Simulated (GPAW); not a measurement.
## Work function of Ga2SSe monolayer at several levels

How far do functional and basis move the work function of Ga2SSe monolayer? Where a layer proves gapped, the work function hangs on where the smearing puts the Fermi level, and the band edges take its place.

Main program and level: GPAW 26.7.0; GPAW, PAW setups; layer in a repeated cell with vacuum, relaxation of atoms and in-plane cell, in the first sound run; inputs show where later runs differ.

### Step 1. The starting structure

The cell holds 4 atoms: 1 Se, 2 Ga and 1 S. Its edges and angles: a = 3.705 Å, b = 3.705 Å, c = 18.480 Å, α = 90.0°, β = 90.0°, γ = 120.0°. Vacuum lies along c.

### Step 2. Relaxing the atoms

The atoms are relaxed first, since the surface dipole, and with it the work function, follows the positions of the outer layers.

run.py

```python
import json
import numpy as np
from ase import Atoms
from ase.filters import FrechetCellFilter
from ase.optimize import BFGS
from gpaw import GPAW, PW

slab = Atoms(
    ['Se', 'Ga', 'Ga', 'S'],
    positions=[
        [-0.00000, 2.13908, 7.00000],
        [0.00000, 0.00000, 8.19450],
        [0.00000, 0.00000, 10.63450],
        [-0.00000, 2.13908, 11.47968]],
    cell=[[3.705, 0.0, 0.0], [-1.8525, 3.20862, 0.0], [0.0, 0.0, 18.4797]],
    pbc=[True, True, True])

slab.calc = GPAW(mode=PW(600), xc='PBE', kpts={'size': (9, 9, 1), 'gamma': True},
                 occupations={'name': 'fermi-dirac', 'width': 0.05}, nbands='200%',
                 convergence={'density': 1e-05}, maxiter=200,
                 symmetry={'tolerance': 1e-3}, txt='slab.txt')
result = {}
# The in-plane cell is free; stress needs a cell that repeats along all three vectors
path = []
opt = BFGS(FrechetCellFilter(slab, mask=[1, 1, 0, 0, 0, 1]), maxstep=0.2)
opt.attach(lambda: path.append((slab.get_potential_energy(), slab.positions.tolist(), slab.get_forces().tolist())))
result['relaxed'] = bool(opt.run(fmax=0.02, steps=45))
result['path'] = path
result['cell'] = slab.cell.tolist()
print('in-plane lattice', slab.cell.cellpar().round(4)[[0, 1, 5]])
energy = slab.get_potential_energy()
fermi = slab.calc.get_fermi_level()
v = slab.calc.get_electrostatic_potential().mean((0, 1)) - fermi
n = slab.calc.get_pseudo_density().mean((0, 1))
L = slab.cell[2, 2]
z = np.arange(len(v)) * L / len(v)
low, high = slab.positions[:, 2].min(), slab.positions[:, 2].max()
below, above = np.interp([low - 4.8, high + 4.8], z, v)
slopes = [np.interp(x, z, np.gradient(v, z)) for x in (low - 4.8, high + 4.8)]
eps = np.array([[slab.calc.get_eigenvalues(k, s) for k in range(len(slab.calc.get_ibz_k_points()))]
                for s in range(slab.calc.get_number_of_spins())]) - fermi
top, bottom = eps[eps < 0].max(), eps[eps > 0].min()
dipole = slab.get_dipole_moment()[2]
print(f'energy {energy:.4f} eV, Fermi level {fermi:.4f} eV, dipole {dipole:.5f} e A')
print(f'potential 4.8 A off the faces, from the Fermi level: lower {below:.4f} eV, upper {above:.4f} eV')
print(f'slope of the potential there: lower {slopes[0]:.5f}, upper {slopes[1]:.5f} eV/A')
print(f'nearest levels on the mesh: {top:.4f} and {bottom:.4f} eV')
print('magnetic moment', round(slab.get_magnetic_moment(), 3))
result.update(energy=energy, fermi=fermi, dipole=dipole, below=below, above=above, slopes=slopes, edges=[top, bottom],
              z=z.tolist(), v=v.tolist(), n=n.tolist(), positions=slab.positions.tolist(),
              forces=slab.get_forces(apply_constraint=False).tolist(), moments=slab.get_magnetic_moments().tolist())
json.dump(result, open('result.json', 'w'))
```

Run with:

```console
> OMP_NUM_THREADS=1 OPENBLAS_NUM_THREADS=1 python run.py
```

The program printed:

```text
Step          Energy          fmax
BFGS:    0      -15.652377        1.689997
BFGS:    1      -15.726359        1.336872
BFGS:    2      -15.821403        0.646282
BFGS:    3      -15.831297        0.495809
BFGS:    4      -15.850883        0.291816
BFGS:    5      -15.853516        0.276121
BFGS:    6      -15.857278        0.172467
BFGS:    7      -15.858900        0.091526
BFGS:    8      -15.859632        0.082031
BFGS:    9      -15.860059        0.077814
BFGS:   10      -15.860615        0.093133
BFGS:   11      -15.861186        0.091641
BFGS:   12      -15.861497        0.043321
BFGS:   13      -15.861558        0.007864
in-plane lattice [  3.7332   3.7332 120.    ]
energy -15.8616 eV, Fermi level -0.8699 eV, dipole -0.02918 e A
potential 4.8 A off the faces, from the Fermi level: lower 4.9091 eV, upper 5.0062 eV
slope of the potential there: lower -0.02354, upper -0.02350 eV/A
nearest levels on the mesh: -1.0961 and 0.9215 eV
magnetic moment 0.0
```

Wall time 7.5 min (1 thread of Arm Neoverse V1, shared host); peak memory 0.4 GiB.

This step gave:

| Item | Value |
| --- | --- |
| dipole along the normal | -0.02918 e·Å |
| levels nearest the Fermi level on the mesh | -1.096, 0.9215 eV from the Fermi level |

Electrostatic potential energy of an electron (without an applied field's), less the Fermi level, planar mean against z:

```tsv
z (Å)	electrostatic potential energy of an electron (without an applied field's), less the Fermi level, planar mean (eV)
0.0	4.96
0.5	4.95
1.0	4.94
1.5	4.92
2.0	4.91
2.5	4.90
3.0	4.89
3.5	4.87
4.0	4.86
4.5	4.82
5.0	4.69
5.5	4.16
6.0	1.90
6.5	-6.69
7.0	-15.8
7.5	-7.73
8.0	-9.71
8.5	-5.64
9.0	0.593
9.5	1.68
10.0	-2.10
10.5	-9.43
11.0	-8.86
11.5	-13.5
12.0	-6.78
12.5	2.18
13.0	4.46
13.5	4.94
14.0	5.03
14.5	5.05
15.0	5.04
15.5	5.03
16.0	5.02
16.5	5.01
17.0	4.99
17.5	4.98
18.0	4.97
```

Pseudo valence density, planar mean against z:

z (Å), pseudo valence density, planar mean (e/Å³) and a bar from the least value:
```
     0.00      0.000 
     0.53      0.000 
     1.06      0.000 
     1.41      0.000 
     1.94      0.000 
     2.46      0.000 
     2.99      0.000 
     3.52      0.000 
     3.87      0.000 
     4.40      0.001 
     4.93      0.006 
     5.46      0.028 ##
     5.98      0.126 #########
     6.51      0.313 #######################
     6.86      0.192 ##############
     7.39      0.412 ##############################
     7.92      0.155 ###########
     8.45      0.115 ########
     8.98      0.124 #########
     9.33      0.099 #######
     9.86      0.137 ##########
    10.38      0.088 ######
    10.91      0.264 ###################
    11.44      0.398 #############################
    11.79      0.316 #######################
    12.32      0.212 ###############
    12.85      0.053 ####
    13.38      0.010 #
    13.90      0.002 
    14.43      0.000 
    14.78      0.000 
    15.31      0.000 
    15.84      0.000 
    16.37      0.000 
    16.90      0.000 
    17.25      0.000 
    17.78      0.000 
    18.30      0.000
```

The relaxation lowered the energy of the cell by 0.209 eV (energies extrapolated to zero smearing; the optimiser's log prints free energies). The largest force left on a free atom is 0.0079 eV/Å.

### Step 3. The slab's potential

With the geometry fixed, the planar mean of the potential gives the vacuum level on each side.

This step: GPAW, PAW setups; slab in vacuum (GPAW 26.7.0).

The cell differs from the one that the last finished run ended in (c 18.480 → 18.748 Å).

Edit run.py of step 2 so:

```diff
@@ -3,4 +3,2 @@
 from ase import Atoms
-from ase.filters import FrechetCellFilter
-from ase.optimize import BFGS
 from gpaw import GPAW, PW
@@ -10,22 +8,15 @@
     positions=[
-        [-0.00000, 2.13908, 7.00000],
-        [0.00000, 0.00000, 8.19450],
-        [0.00000, 0.00000, 10.63450],
-        [-0.00000, 2.13908, 11.47968]],
-    cell=[[3.705, 0.0, 0.0], [-1.8525, 3.20862, 0.0], [0.0, 0.0, 18.4797]],
-    pbc=[True, True, True])
+        [0.00000, 2.15534, 7.00000],
+        [0.00000, 0.00000, 8.21950],
+        [-0.00000, -0.00000, 10.69592],
+        [0.00000, 2.15534, 11.74851]],
+    cell=[[3.73316, 0.0, 0.0], [-1.86658, 3.23301, 0.0], [0.0, 0.0, 18.7485]],
+    pbc=[True, True, False])
 
-slab.calc = GPAW(mode=PW(600), xc='PBE', kpts={'size': (9, 9, 1), 'gamma': True},
+slab.calc = GPAW(mode=PW(400), xc='PBE', kpts={'size': (9, 9, 1), 'gamma': True},
                  occupations={'name': 'fermi-dirac', 'width': 0.05}, nbands='200%',
                  convergence={'density': 1e-05}, maxiter=200,
+                 poissonsolver={'dipolelayer': 'xy'},
                  symmetry={'tolerance': 1e-3}, txt='slab.txt')
 result = {}
-# The in-plane cell is free; stress needs a cell that repeats along all three vectors
-path = []
-opt = BFGS(FrechetCellFilter(slab, mask=[1, 1, 0, 0, 0, 1]), maxstep=0.2)
-opt.attach(lambda: path.append((slab.get_potential_energy(), slab.positions.tolist(), slab.get_forces().tolist())))
-result['relaxed'] = bool(opt.run(fmax=0.02, steps=45))
-result['path'] = path
-result['cell'] = slab.cell.tolist()
-print('in-plane lattice', slab.cell.cellpar().round(4)[[0, 1, 5]])
 energy = slab.get_potential_energy()
```

The program printed:

```text
energy -15.8407 eV, Fermi level -0.9573 eV, dipole -0.01889 e A
potential 4.8 A off the faces, from the Fermi level: lower 4.8475 eV, upper 5.1276 eV
slope of the potential there: lower -0.00006, upper -0.00002 eV/A
nearest levels on the mesh: -1.0687 and 0.9516 eV
magnetic moment 0.0
```

Run time: 22 s. Hardware: 1 thread; peak memory 0.19 GiB.

Numbers from this step:

```yaml
dipole_along_the_normal: -0.01889 e·Å
levels_nearest_the_fermi_level_on_the_mesh: -1.069, 0.9516 eV from the Fermi level
upper_work_function: 5.128 eV
lower_work_function: 4.847 eV
upper_ionisation_energy: 6.196 eV
```

The electrostatic potential energy of an electron (without an applied field's), less the Fermi level, planar mean oscillates, so the rows of the table below give means over windows of 1 Å about each position, cut where the curve ends. Its maxima inside the range that stand out by 2 % of the span (Å: eV): 7.7: -7.38, 9.5: 1.87, 11.1: -8.71. Its minima: 7.0: -16.1, 8.2: -9.84, 10.7: -10.2, 11.7: -14.4.

Table of electrostatic potential energy of an electron (without an applied field's), less the Fermi level, planar mean by z; means over each step:

```tsv
z (Å)	electrostatic potential energy of an electron (without an applied field's), less the Fermi level, planar mean (eV)
0	4.90
1	4.85
2	4.85
3	4.85
4	4.84
5	4.68
6	1.71
7	-11.9
8	-8.54
9	-1.01
10	-1.86
11	-9.65
12	-8.06
13	3.93
14	5.07
15	5.12
16	5.13
17	5.13
18	5.12
```

The pseudo valence density, planar mean oscillates, so the rows of the table below give means over windows of 1 Å about each position, cut where the curve ends. Its maxima inside the range that stand out by 2 % of the span (Å: e/Å³): 6.7: 0.309, 7.5: 0.411, 8.7: 0.155, 10.2: 0.155, 11.5: 0.417. Its minima: 6.9: 0.218, 8.3: 0.0476, 9.4: 0.0998, 10.6: 0.0563.

Table of pseudo valence density, planar mean by z; means over each step:

z (Å), pseudo valence density, planar mean (e/Å³) and a bar:
```
        3      0.000 
        4      0.000 
        5      0.009 #
        6      0.127 ############
        7      0.293 #############################
        8      0.199 ####################
        9      0.123 ############
       10      0.124 ############
       11      0.249 #########################
       12      0.304 ##############################
       13      0.061 ######
       14      0.003 
       15      0.000 
       16      0.000
```

The layer is gapped, so the Fermi level lies somewhere inside the gap, set by smearing and numerics, and these work functions are no property of the material; the band edges below the vacuum level are. The potential is flat to 6.4e-5 eV/Å where it is read, so the vacuum is wide enough.

### Step 4. Self-consistent run: xc = "vdW-DF2"

The same geometry under vdW-DF2, to see how far the functional moves the levels against the vacuum (the van der Waals functionals take revPBE setups).

Edit run.py of step 3 so:

```diff
@@ -15,3 +15,3 @@
 
-slab.calc = GPAW(mode=PW(400), xc='PBE', kpts={'size': (9, 9, 1), 'gamma': True},
+slab.calc = GPAW(mode=PW(400), xc='vdW-DF2', kpts={'size': (9, 9, 1), 'gamma': True},
                  occupations={'name': 'fermi-dirac', 'width': 0.05}, nbands='200%',
```

The program printed:

```text
energy -229.9221 eV, Fermi level -1.2471 eV, dipole -0.02153 e A
potential 4.8 A off the faces, from the Fermi level: lower 5.2553 eV, upper 5.5752 eV
slope of the potential there: lower -0.00045, upper 0.00019 eV/A
nearest levels on the mesh: -1.0254 and 0.9040 eV
magnetic moment 0.0
```

Elapsed: 32 s, on 1 thread; peak memory 0.34 GiB.

This step gave:

* dipole along the normal: -0.02153 e·Å
* levels nearest the Fermi level on the mesh: -1.025, 0.9040 eV from the Fermi level
* upper work function: 5.575 eV
* lower work function: 5.255 eV
* upper ionisation energy: 6.601 eV

The electrostatic potential energy of an electron (without an applied field's), less the Fermi level, planar mean by z:

```tsv
z (Å)	electrostatic potential energy of an electron (without an applied field's), less the Fermi level, planar mean (eV)
0.0	5.42
0.5	5.26
1.0	5.26
1.5	5.26
2.0	5.26
2.5	5.26
3.0	5.25
3.5	5.25
4.0	5.25
4.5	5.22
5.0	5.11
5.5	4.65
6.0	2.79
6.5	-4.28
7.0	-16.0
7.5	-8.42
8.0	-9.12
8.5	-7.05
9.0	-0.181
9.5	1.73
10.0	-1.02
10.5	-8.36
11.0	-9.11
11.5	-11.9
12.0	-9.09
12.5	1.60
13.0	4.65
13.5	5.36
14.0	5.53
14.5	5.56
15.0	5.57
15.5	5.57
16.0	5.57
16.5	5.58
17.0	5.58
17.5	5.58
18.0	5.58
18.5	5.52
```

The pseudo valence density, planar mean oscillates, so the rows of the table below give means over windows of 1 Å about each position, cut where the curve ends. Its maxima inside the range that stand out by 2 % of the span (Å: e/Å³): 6.7: 0.308, 7.5: 0.412, 8.7: 0.156, 10.2: 0.156, 11.5: 0.419. Its minima: 6.9: 0.217, 8.3: 0.0476, 9.4: 0.0975, 10.6: 0.0556.

The pseudo valence density, planar mean by z; means over each step:

```tsv
z (Å)	pseudo valence density, planar mean (e/Å³)
3	3.7e-5
4	5.6e-4
5	0.00935
6	0.127
7	0.292
8	0.199
9	0.122
10	0.123
11	0.250
12	0.304
13	0.0613
14	0.00343
15	1.8e-4
16	1.2e-5
```

Force by atom:

```tsv
atom	x (eV/Å)	y (eV/Å)	z (eV/Å)	size
Se1	0.000	0.000	-0.495	0.495
Ga2	0.000	0.000	0.137	0.137
Ga3	0.000	0.000	-0.016	0.016
S4	0.000	0.000	0.374	0.374
```

The highest filled level lies 1.03 eV under the Fermi level, so the ionisation energy from the upper face is 5.575 + 1.03 = 6.601 eV, against 6.196 eV in the base run.

### Step 5. OptPBE vdW: xc = "optPBE-vdW"

The same geometry under optPBE-vdW, to see how far the functional moves the levels against the vacuum (the van der Waals functionals take revPBE setups).

Edit run.py of step 4 so:

```diff
@@ -15,3 +15,3 @@
 
-slab.calc = GPAW(mode=PW(400), xc='vdW-DF2', kpts={'size': (9, 9, 1), 'gamma': True},
+slab.calc = GPAW(mode=PW(400), xc='optPBE-vdW', kpts={'size': (9, 9, 1), 'gamma': True},
                  occupations={'name': 'fermi-dirac', 'width': 0.05}, nbands='200%',
```

The program printed:

```text
energy -55.7140 eV, Fermi level -1.1114 eV, dipole -0.01930 e A
potential 4.8 A off the faces, from the Fermi level: lower 5.0744 eV, upper 5.3607 eV
slope of the potential there: lower -0.00011, upper 0.00001 eV/A
nearest levels on the mesh: -1.0715 and 0.9678 eV
magnetic moment 0.0
```

Run time: 31 s. Hardware: 1 thread; peak memory 0.34 GiB.

Numbers from this step:

| Quantity | Value |
| --- | --- |
| dipole along the normal | -0.01930 e·Å |
| levels nearest the Fermi level on the mesh | -1.072, 0.9678 eV from the Fermi level |
| upper work function | 5.361 eV |
| lower work function | 5.074 eV |
| upper ionisation energy | 6.432 eV |

The highest filled level lies 1.07 eV under the Fermi level, so the ionisation energy from the upper face is 5.361 + 1.07 = 6.432 eV, against 6.196 eV in the base run.

### Step 6. Self-consistent run: xc = "RPBE"

The same geometry under RPBE, to see how far the functional moves the levels against the vacuum.

Edit run.py of step 5 so:

```diff
@@ -15,3 +15,3 @@
 
-slab.calc = GPAW(mode=PW(400), xc='optPBE-vdW', kpts={'size': (9, 9, 1), 'gamma': True},
+slab.calc = GPAW(mode=PW(400), xc='RPBE', kpts={'size': (9, 9, 1), 'gamma': True},
                  occupations={'name': 'fermi-dirac', 'width': 0.05}, nbands='200%',
```

The program printed:

```text
energy -14.6445 eV, Fermi level -0.8623 eV, dipole -0.01930 e A
potential 4.8 A off the faces, from the Fermi level: lower 4.7620 eV, upper 5.0484 eV
slope of the potential there: lower -0.00008, upper -0.00001 eV/A
nearest levels on the mesh: -1.0744 and 1.0397 eV
magnetic moment 0.0
```

It took 23 s on 1 thread; peak memory 0.19 GiB.

This step gave:

```
levels nearest the Fermi level on the mesh : -1.074, 1.040 eV from the Fermi level
upper work function                        : 5.048 eV
lower work function                        : 4.762 eV
upper ionisation energy                    : 6.123 eV
```

Electrostatic potential energy of an electron (without an applied field's), less the Fermi level, planar mean against z:

```tsv
z (Å)	electrostatic potential energy of an electron (without an applied field's), less the Fermi level, planar mean (eV)
0.0	4.91
0.5	4.76
1.0	4.76
1.5	4.76
2.0	4.76
2.5	4.76
3.0	4.76
3.5	4.76
4.0	4.76
4.5	4.73
5.0	4.64
5.5	4.24
6.0	2.49
6.5	-4.49
7.0	-16.2
7.5	-8.59
8.0	-9.26
8.5	-7.16
9.0	-0.253
9.5	1.70
10.0	-1.12
10.5	-8.53
11.0	-9.36
11.5	-12.2
12.0	-9.40
12.5	1.25
13.0	4.22
13.5	4.86
14.0	5.01
14.5	5.04
15.0	5.05
15.5	5.05
16.0	5.05
16.5	5.05
17.0	5.05
17.5	5.05
18.0	5.05
18.5	5.00
```

The highest filled level lies 1.07 eV under the Fermi level, so the ionisation energy from the upper face is 5.048 + 1.07 = 6.123 eV, against 6.196 eV in the base run.

### Step 7. Self-consistent run: xc = "revPBE"

The same geometry under revPBE, to see how far the functional moves the levels against the vacuum.

Edit run.py of step 6 so:

```diff
@@ -15,3 +15,3 @@
 
-slab.calc = GPAW(mode=PW(400), xc='RPBE', kpts={'size': (9, 9, 1), 'gamma': True},
+slab.calc = GPAW(mode=PW(400), xc='revPBE', kpts={'size': (9, 9, 1), 'gamma': True},
                  occupations={'name': 'fermi-dirac', 'width': 0.05}, nbands='200%',
```

The program printed:

```text
energy -14.8048 eV, Fermi level -0.8700 eV, dipole -0.01911 e A
potential 4.8 A off the faces, from the Fermi level: lower 4.7569 eV, upper 5.0404 eV
slope of the potential there: lower -0.00008, upper -0.00001 eV/A
nearest levels on the mesh: -1.0706 and 1.0237 eV
magnetic moment 0.0
```

It took 22 s on 1 thread; peak memory 0.19 GiB.

This step gave:

* dipole along the normal: -0.01911 e·Å
* levels nearest the Fermi level on the mesh: -1.071, 1.024 eV from the Fermi level
* upper work function: 5.040 eV
* lower work function: 4.757 eV
* upper ionisation energy: 6.111 eV

Table of electrostatic potential energy of an electron (without an applied field's), less the Fermi level, planar mean by z:

```tsv
z (Å)	electrostatic potential energy of an electron (without an applied field's), less the Fermi level, planar mean (eV)
0.0	4.90
0.5	4.76
1.0	4.76
1.5	4.76
2.0	4.76
2.5	4.76
3.0	4.76
3.5	4.76
4.0	4.75
4.5	4.73
5.0	4.64
5.5	4.25
6.0	2.51
6.5	-4.47
7.0	-16.2
7.5	-8.56
8.0	-9.23
8.5	-7.13
9.0	-0.212
9.5	1.74
10.0	-1.08
10.5	-8.49
11.0	-9.33
11.5	-12.1
12.0	-9.38
12.5	1.26
13.0	4.22
13.5	4.86
14.0	5.00
14.5	5.03
15.0	5.04
15.5	5.04
16.0	5.04
16.5	5.04
17.0	5.04
17.5	5.04
18.0	5.04
18.5	4.99
```

The highest filled level lies 1.07 eV under the Fermi level, so the ionisation energy from the upper face is 5.040 + 1.07 = 6.111 eV, against 6.196 eV in the base run.

### Step 8. Self-consistent run: xc = "LDA"

The same geometry under LDA, to see how far the functional moves the levels against the vacuum.

Edit run.py of step 7 so:

```diff
@@ -15,3 +15,3 @@
 
-slab.calc = GPAW(mode=PW(400), xc='revPBE', kpts={'size': (9, 9, 1), 'gamma': True},
+slab.calc = GPAW(mode=PW(400), xc='LDA', kpts={'size': (9, 9, 1), 'gamma': True},
                  occupations={'name': 'fermi-dirac', 'width': 0.05}, nbands='200%',
```

The program printed:

```text
energy -18.1477 eV, Fermi level -1.2801 eV, dipole -0.01708 e A
potential 4.8 A off the faces, from the Fermi level: lower 5.1556 eV, upper 5.4086 eV
slope of the potential there: lower -0.00004, upper -0.00003 eV/A
nearest levels on the mesh: -0.9819 and 0.8606 eV
magnetic moment 0.0
```

Elapsed: 22 s, on 1 thread; peak memory 0.18 GiB.

This step gave:

```
dipole along the normal                    : -0.01708 e·Å
levels nearest the Fermi level on the mesh : -0.9819, 0.8606 eV from the Fermi level
upper work function                        : 5.409 eV
lower work function                        : 5.156 eV
upper ionisation energy                    : 6.390 eV
```

The highest filled level lies 0.982 eV under the Fermi level, so the ionisation energy from the upper face is 5.409 + 0.982 = 6.390 eV, against 6.196 eV in the base run.

[end of part 1 of 2]

[Logs are printed without paths, hosts, clocks, repeated set-up lines and the standing remarks that a program may print on its own settings, such as how far it seeks lower states.]

[Hosts, paths, dates, database ids (printed as entryN), source tags and the programs' standing remarks are cut or masked in the printed files.]
